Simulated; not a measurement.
**MgBrF (1T monolayer (Janus)): the gap up the ladder of methods**

Aim: the gap of MgBrF (1T monolayer (Janus)) at several levels of theory on one structure, with the time that each takes.

Calculated with an electronic-structure code; density functionals, hybrids and G0W0, plane waves, PAW.

This is a report of a sequence of runs, with most program output left out.

In doubt: masses and optical values from hybrid runs of this build are listed as unsure (step 7), which bears on the screening that GW takes from such a start.

### 1. Set-up

The cell holds 3 atoms: 1 Mg, 1 F and 1 Br. Its edges and angles: a = 3.414 Å, b = 3.414 Å, c = 28.000 Å, α = 90.0°, β = 90.0°, γ = 120.0°. Vacuum lies along c.

The structure was relaxed with LDA. The runs that relaxed it are not among those shown. The default PAW set here is soft_2. Its files were made with PBE. The Coulomb interaction is cut off across the vacuum.

### 2. LDA on the 6×6×1 mesh

The cheap functional maps the bands first; the places of the edges decide which points the dearer methods must see.

This step: DFT, LDA, plane waves, PAW.

input.yaml

```yaml
crystal:
  lattice:
    - [3.4137877791, 0.0, 0.0]
    - [-1.7068938896, 2.9564269398, 0.0]
    - [0.0, 0.0, 28.0]
  atoms:
    - { symbol: Mg, position: [0.0, 0.0, 0.5146408325] }
    - { symbol: F, position: [0.3333333333, 0.6666666667, 0.5432973803] }
    - { symbol: Br, position: [0.6666666667, 0.3333333333, 0.4567026197] }
  periodic: [true, true, false]
kpoints:
  mp_grid: { grid: [6, 6, 1] }
  band_path:
    path:
      - [0, 0, 0]
      - [0.5, 0, 0]
      - [0.3333333333333, 0.3333333333333, 0]
      - [0, 0, 0]
    npoints: 10
hamiltonian:
  xc: lda
scf:
  occupations: { method: fermi_dirac, width: 0.02 }
  n_extra_bands: 5
output:
  eigenvalues: true
  write_density: true
  write_potential: true
  elf: true
  volumetric_format: npy
```

Command:

```sh
> dft run input.yaml --threads 4 --pin off --max-ram 13824MiB --backend cpu --events-out ev --progress --plain --runs-dir out
```

Wall time 3 s (4 threads of Arm Neoverse V1, shared host); peak memory 0.45 GiB; 11 s of CPU time.

Numbers from this step:

```
filled bands                    : 12
gap                             : 2.515 eV
valence top at                  : Γ
conduction bottom at            : Γ
least direct gap                : 2.515 eV
cell height                     : 28.00 Å
thickness between outer atoms   : 2.425 Å
ionisation potential (top face) : 4.921 eV
electron affinity (top face)    : 2.406 eV
```

The gap is direct, at Γ.

### 3. LDA+SOC on the 9×9×1 mesh

Spin-orbit coupling can split or shift the edges; a non-collinear run measures by how much.

This step: DFT, LDA with spin-orbit coupling, plane waves, PAW.

Edit input.yaml of step 2 so:

```diff
@@ -11,3 +11,3 @@
 kpoints:
-  mp_grid: { grid: [6, 6, 1] }
+  mp_grid: { grid: [9, 9, 1] }
   band_path:
@@ -22,4 +22,7 @@
 scf:
-  occupations: { method: fermi_dirac, width: 0.02 }
-  n_extra_bands: 5
+  occupations: { method: fixed }
+  n_extra_bands: 10
+magnetization:
+  noncollinear: true
+  spin_orbit: true
 output:
```

It took 21 s on 4 threads; peak memory 1.1 GiB; 82 s of CPU time.

This step gave:

```yaml
filled_bands: 24
gap: 2.322 eV
valence_top_at: Γ
conduction_bottom_at: Γ
least_direct_gap: 2.322 eV
cell_height: 28.00 Å
thickness_between_outer_atoms: 2.425 Å
ionisation_potential_top_face: 4.728 eV
electron_affinity_top_face: 2.406 eV
```

The gap stands −0.19 eV against LDA.

### 4. HSE06 on the 6×6×1 mesh

HSE06 mixes in a quarter of exact exchange at short range. Exchange couples all pairs of k points, which makes a full band path dear, so levels are read on the mesh and at chosen points.

This step: DFT, HSE06, plane waves, PAW.

input.yaml

```yaml
crystal:
  lattice:
    - [3.4137877791, 0.0, 0.0]
    - [-1.7068938896, 2.9564269398, 0.0]
    - [0.0, 0.0, 28.0]
  atoms:
    - { symbol: Mg, position: [0.0, 0.0, 0.5146408325] }
    - { symbol: F, position: [0.3333333333, 0.6666666667, 0.5432973803] }
    - { symbol: Br, position: [0.6666666667, 0.3333333333, 0.4567026197] }
  periodic: [true, true, false]
kpoints:
  mp_grid: { grid: [6, 6, 1] }
  band_path:
    path: [[0.0, 0.0, 0.0], [0.5, 0.0, 0.0], [0.3333333333, 0.3333333333, 0.0]]
    npoints: 1
hamiltonian:
  xc: hse06
scf:
  occupations: { method: fixed }
  n_extra_bands: 5
  convergence: { dr2_threshold: 1.0e-10 }
output:
  eigenvalues: true
```

The job ended after 50 s (4 threads; peak memory 3.1 GiB; 3.1 min of CPU time).

Numbers from this step:

| Property | Result |
| --- | --- |
| gap | 3.766 eV |
| valence top at | Γ |
| conduction bottom at | Γ |
| least direct gap | 3.766 eV |
| ionisation potential (top face) | 5.289 eV |
| electron affinity (top face) | 1.523 eV |

The gap stands +1.25 eV against LDA.

### 5. PBE0 on the 6×6×1 mesh

PBE0 differs from HSE06 by long-range exchange, so the pair shows what that tail is worth.

This step: DFT, PBE0, plane waves, PAW.

Edit input.yaml of step 4 so:

```diff
@@ -16,3 +16,3 @@
 hamiltonian:
-  xc: hse06
+  xc: pbe0
 scf:
@@ -20,3 +20,2 @@
   n_extra_bands: 5
-  convergence: { dr2_threshold: 1.0e-10 }
 output:
```

Elapsed: 54 s, on 4 threads; peak memory 3.1 GiB; 3.3 min of CPU time.

Numbers from this step:

| Item | Value |
| --- | --- |
| gap | 4.479 eV |
| valence top at | Γ |
| conduction bottom at | Γ |
| least direct gap | 4.479 eV |
| ionisation potential (top face) | 5.661 eV |
| electron affinity (top face) | 1.182 eV |

The gap stands +1.96 eV against LDA.

### 6. G0W0@LDA, 6×6×1 mesh, 375 empty bands, screening to 70 eV

G0W0 replaces the xc potential by the self-energy, built once from these orbitals. Only a window of levels is corrected, while the sums run over the empty bands that the input names.

This step: G0W0 on LDA, plane waves, PAW.

Edit input.yaml of step 5 so:

```diff
@@ -12,11 +12,12 @@
   mp_grid: { grid: [6, 6, 1] }
-  band_path:
-    path: [[0.0, 0.0, 0.0], [0.5, 0.0, 0.0], [0.3333333333, 0.3333333333, 0.0]]
-    npoints: 1
 hamiltonian:
-  xc: pbe0
+  xc: lda
 scf:
   occupations: { method: fixed }
-  n_extra_bands: 5
-output:
-  eigenvalues: true
+  convergence: { dr2_threshold: 1.0e-10 }
+gw:
+  n_empty_bands: 375
+  ecut_chi: 70.0
+  qp_bands: [v2, c2]
+  qp_kpoints: band_edges
+  screening: { model: contour_deformation }
```

It took 2.2 min on 4 threads; peak memory 3.1 GiB.

This step gave:

```
bands summed                                 : 387
plane waves in the screening matrix          : 381
G0W0 gap on the mesh                         : 5.604 eV
k of the valence top                         : 0, 0, 0
k of the conduction bottom                   : 0, 0, 0
starting gap on the mesh                     : 2.515 eV
least direct G0W0 gap on the computed points : 5.604 eV
```

The gap on the mesh goes from 2.51 eV to 5.60 eV, a correction of +3.09 eV. Between the two edge states, bare exchange in place of the xc potential would open the gap by 7.24 eV, and correlation takes back 4.15 eV.

### 7. G0W0@HSE06, 6×6×1 mesh, 174 empty bands, screening to 42 eV

One-shot GW remembers its start. Another functional's orbitals and levels show by how much. Bands and cutoff are not those of the step before, so part of the change comes from them.

This step: G0W0 on HSE06, plane waves, PAW.

Edit input.yaml of step 6 so:

```diff
@@ -13,9 +13,8 @@
 hamiltonian:
-  xc: lda
+  xc: hse06
 scf:
   occupations: { method: fixed }
-  convergence: { dr2_threshold: 1.0e-10 }
 gw:
-  n_empty_bands: 375
-  ecut_chi: 70.0
+  n_empty_bands: 174
+  ecut_chi: 42.0
   qp_bands: [v2, c2]
```

Elapsed: 2.8 min, on 4 threads; peak memory 3.1 GiB; 10 min of CPU time.

This step gave:

| Property | Result |
| --- | --- |
| bands summed | 186 |
| plane waves in the screening matrix | 167 |
| G0W0 gap on the mesh | 5.883 eV |
| k of the valence top | 0, 0, 0 |
| k of the conduction bottom | 0, 0, 0 |
| starting gap on the mesh | 3.766 eV |
| least direct G0W0 gap on the computed points | 5.883 eV |

Against the run with 6×6×1 mesh, 375 empty bands, screening to 70 eV on LDA, the gap moves by +0.28 eV, while the start moved by +1.25 eV.

### 8. All levels together

Times are wall times on 4 threads of Arm Neoverse V1, shared host, good to a factor of about two. G0W0 rows are gaps on the mesh, lowered by the amount that the mesh misses the start's edges, a rough step that assumes the same correction there, and left as they are where G0W0 moved an edge. Each GW time includes its own self-consistent start, and the row with a band path holds that path's cost.

```csv
level,mesh,"empty bands, cutoff",gap (eV),least direct gap (eV),time
LDA,6×6×1,-,2.51,2.51,3 s
LDA+SOC,9×9×1,-,2.32,2.32,21 s
HSE06,6×6×1,-,3.77,3.77,50 s
PBE0,6×6×1,-,4.48,4.48,54 s
G0W0@LDA,6×6×1,"375, 70 eV",5.60,-,2.2 min
G0W0@HSE06,6×6×1,"174, 42 eV",5.88,-,2.8 min
```

### 9. Results

| Item | Value |
| --- | --- |
| LDA | 2.51 eV |
| LDA+SOC | 2.32 eV |
| HSE06 | 3.77 eV |
| PBE0 | 4.48 eV |
| G0W0@LDA | 5.60 eV (387 bands) |
| G0W0@HSE06 | 5.88 eV (186 bands) |
| how G0W0 is read | gap on the mesh, lowered by the amount that the mesh misses the start's edges, a rough step that assumes the same correction there |
| known limits | not at the basis limit; coarse mesh for a sheet; no spin-orbit coupling |

What this shows: No functional comes within 0.25 eV of G0W0@LDA. Of the functionals, PBE0 lies nearest G0W0@LDA (−1.12 eV), at 0.41 times its time. The G0W0 values span 0.28 eV over their starting points, which themselves span 1.25 eV; the highest and lowest are at different counts of bands, so the spread is not like for like. PBE0 lies 0.71 eV above HSE06, from the long-range exchange that HSE06 screens away. Spin-orbit coupling changes the LDA gap by −0.19 eV; only rows marked SOC hold it. The G0W0 rows differ in bands and cutoff, so their differences hold a basis part of either sign. Bands and cutoff are finite, so the gap is not at the basis limit. The miss can reach some tenths of an eV and take either sign; the mesh is an error of its own. The mesh in the plane is coarse for a sheet; gap and any exciton binding can still move on denser ones.

[Paths, hosts, dates, memory and timing lines, banners, echoed tables and standing remarks are left out of the program output.]

[Logs are printed without paths, hosts, clocks, repeated set-up lines and the standing remarks that a program may print on its own settings, such as how far it seeks lower states.]

[Runs of the session that timed out or met a known fault of the program may be left out.]

[Cells called generated may have been cut or substituted from an entry of the Crystallography Open Database or the Materials Project.]

[Hosts, paths, dates, database ids (printed as entryN), source tags and the programs' standing remarks are cut or masked in the printed files.]
